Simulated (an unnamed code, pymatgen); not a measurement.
**Diffraction from AlGa₃C with vacancies on the C site 3**

```cif
data_sample
_cell_length_a 4.28170
_cell_length_b 4.28170
_cell_length_c 4.28170
_cell_angle_alpha 90.0000
_cell_angle_beta 90.0000
_cell_angle_gamma 90.0000
_space_group_name_H-M_alt 'Pm-3m'
_space_group_IT_number 221
loop_
_space_group_symop_operation_xyz
  'x,y,z'
  '-x,-y,-z'
  '-y,x,z'
  'y,-x,-z'
  '-x,-y,z'
  'x,y,-z'
  'y,-x,z'
  '-y,x,-z'
  'x,-y,-z'
  '-x,y,z'
  '-y,-x,-z'
  'y,x,z'
  '-x,y,-z'
  'x,-y,z'
  'y,x,-z'
  '-y,-x,z'
  'z,x,y'
  '-z,-x,-y'
  'z,-y,x'
  '-z,y,-x'
  'z,-x,-y'
  '-z,x,y'
  'z,y,-x'
  '-z,-y,x'
  '-z,x,-y'
  'z,-x,y'
  '-z,-y,-x'
  'z,y,x'
  '-z,-x,y'
  'z,x,-y'
  '-z,y,x'
  'z,-y,-x'
  'y,z,x'
  '-y,-z,-x'
  'x,z,-y'
  '-x,-z,y'
  '-y,z,-x'
  'y,-z,x'
  '-x,z,y'
  'x,-z,-y'
  '-y,-z,x'
  'y,z,-x'
  '-x,-z,-y'
  'x,z,y'
  'y,-z,-x'
  '-y,z,x'
  'x,-z,y'
  '-x,z,-y'
loop_
_atom_site_label
_atom_site_type_symbol
_atom_site_fract_x
_atom_site_fract_y
_atom_site_fract_z
_atom_site_occupancy
  Ga1 Ga 0.500000 0.000000 0.500000 1
  Al1 Al 0.000000 0.000000 0.000000 1
  C1 C 0.500000 0.500000 0.500000 1
```

The structure is made up (other elements in a known structure type) and was relaxed with DFT (PBEsol) in that symmetry; it need not be stable.

Calculated pattern (pymatgen): kinematic powder X-ray diffraction, neutral independent atoms without anomalous dispersion, Lorentz-polarisation factor of an unpolarised beam without monochromator, no thermal factor.

Radiation: Co Kα1 X-rays, λ = 1.78896 Å; lines of intensity 0.1 or more. Sites are counted in the order of the table. The series: vacancies on the C site 3. At x = 0.3 the mixed sites hold 0.7 C (multiplicity 1), and the other members scale with x.

Line positions don't change along the series; relative intensities do. Lines of equal d are named together, the strongest family first.

```
2θ (°)      hkl  x = 0   0.05    0.2    0.3
 24.12      100   19.3   18.8   17.3   16.4
 34.37      110    5.7    5.9    6.4    6.7
 42.43      111  100.0  100.0  100.0  100.0
 49.39      200   57.0   56.5   55.1   54.2
 55.70      210    7.5    7.4    6.9    6.6
 61.56      211    2.6    2.6    2.8    2.9
 72.44      220   36.2   35.9   35.1   34.6
 77.62  221+300    3.4    3.3    3.1    3.0
 82.69      310    1.1    1.2    1.2    1.3
 87.72      311   39.9   39.8   39.7   39.6
```

Among lines that reach an intensity of 2 and stay in both lists, at x = 0.3 110 rises most in proportion (5.7 to 6.7) and 100 falls most (19.3 to 16.4). Each list is scaled to its own strongest line, so a change of that line moves all others; ratios of lines are what counts.

The same ends with neutrons of λ = 1.5402 Å (no thermal factor), 2θ from 0° to 120°, the lines of either list (24 at most); a dash means under 0.1:

```
2θ (°)      hkl  x = 0    0.3
 20.72      100   32.5   24.2
 29.47      110    2.4    0.2
 36.30      111   47.4   66.1
 42.17      200   79.6   79.6
 47.43      210   27.9   20.8
 52.28      211    1.7    0.2
 61.16      220   86.3   86.3
 65.31  221+300   21.1   15.7
 69.33      310    1.1    0.1
 73.24      311   45.9   64.0
 77.08      222   42.2   42.2
 80.86      320   12.9    9.6
 84.59      321    1.8    0.2
 92.02      400   26.7   26.7
 95.73  322+410   22.4   16.7
 99.47  411+330    1.2    0.1
103.25      331   34.4   47.9
107.09      420  100.0  100.0
111.02      421   21.5   16.1
115.05      332    0.8      -
```

Measured cost of this study's runs, whether or not they are used above (AlGa3C), all on 4 threads of Arm Neoverse V1, shared host:

| program | run | level | atoms | k-mesh | cutoff | runs | wall time |
| --- | --- | --- | --- | --- | --- | --- | --- |
| pymatgen | X-ray powder pattern | – | – | – | – | 4 | 1.5 to 1.7 s each |
| pymatgen | neutron powder pattern | – | – | – | – | 2 | 1.5 s each |
| unnamed code | cell relaxation | PBEsol | 5 | 7×7×7 | 420 eV | 1 | 5.5 s |

[Logs are printed without paths, hosts, clocks, repeated set-up lines and the standing remarks that a program may print on its own settings, such as how far it seeks lower states.]

[A formula made up here can match a known compound.]
